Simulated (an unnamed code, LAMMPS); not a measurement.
# Settings and their price: rapidly quenched Fe84P16 (at. %) (62 atoms)

Density of this cell: 6.49 g/cm³. The cell holds 62 atoms: 52 Fe and 10 P. Cell: a = 9.367 Å, b = 9.367 Å, c = 9.367 Å, α = 90.0°, β = 90.0°, γ = 90.0°. 62 atoms (52 Fe, 10 P) placed at random at 6.11 g/cm³, melted at 2200 K for 10 ps at fixed volume with the EAM Fe-P potential (Ackland et al., J. Phys.: Condens. Matter 16, S2629 (2004)). Quenched from 1800 K to 300 K at 50 K/ps and zero pressure, held 5 ps.

Geometry: as built.

Reference run: Kohn-Sham DFT, PBE, PAW (set soft_2), plane waves (unnamed code), cutoff 420 eV, k-mesh 2×2×2, methfessel-paxton smearing of 0.15 eV, spin polarised, started with 52 parallel moments, ending at 116.2 μB in the cell.

* r.m.s. force component: 0.5763 eV/Å
* pressure: -4.479 GPa
* spacing of highest filled and lowest empty level: 0.0024 eV
* SCF cycles: 49
* time: 5 min on 8 threads of Intel Xeon Platinum 8488C (Sapphire Rapids), shared host

**Question.** The same geometry is run again with each of these changes. How far do the results move, and how long does each run take?
- functional PBEsol
- cutoff 300 eV
- cutoff 600 eV
- functional revPBE

Differences are against the plane-wave reference (Kohn-Sham DFT, PBE, PAW (set soft_2), plane waves), whose r.m.s. force component is 0.576 eV/Å. Energies are set beside the reference only for runs with its functional, potentials and electron count. The program adds a Pulay correction for the finite basis to its stress, so pressure follows the cutoff otherwise than in a code without one. Times are for 8 threads of Intel Xeon Platinum 8488C (Sapphire Rapids), shared host. The reference's time includes ELF and grids, which some other runs skip.

```
              run  Δ force, r.m.s. (meV/Å)  share of r.m.s. force (%)  Δ energy (meV/atom)  Δ pressure (GPa)  cycles     time  host memory (GiB)  moment (μB)
        reference                        -                          -                    -                 -      49    5 min                 11        116.2
functional PBEsol                     80.4                       13.9                    -             -7.54      46  4.3 min                 11        115.1
    cutoff 300 eV                     86.7                       15.0                  331              2.48      42  2.7 min                 11        117.6
    cutoff 600 eV                    0.675                      0.117                -2.87           -0.0091      48    8 min                 12        116.2
functional revPBE                     49.9                       8.66                    -              3.76      45  4.3 min                 11        118.4
```

Among the changes of functional, dispersion, potentials or spin set against this reference, functional PBEsol moves the forces most, by 80 meV/Å r.m.s. (14 %). Among numerical settings the force difference runs from 0.68 meV/Å (cutoff 600 eV) to 87 meV/Å (cutoff 300 eV). In the spin-polarised runs the search for a state of lower energy was switched off. The run was spin polarised, started with 52 parallel moments, ending at 116.2 μB in the cell; that starting order needn't be the real material's, and it bears on forces, charges and levels.

[Logs are printed without paths, hosts, clocks, repeated set-up lines and the standing remarks that a program may print on its own settings, such as how far it seeks lower states.]

[Hosts, paths, dates, database ids (printed as entryN), source tags and the programs' standing remarks are cut or masked in the printed files.]
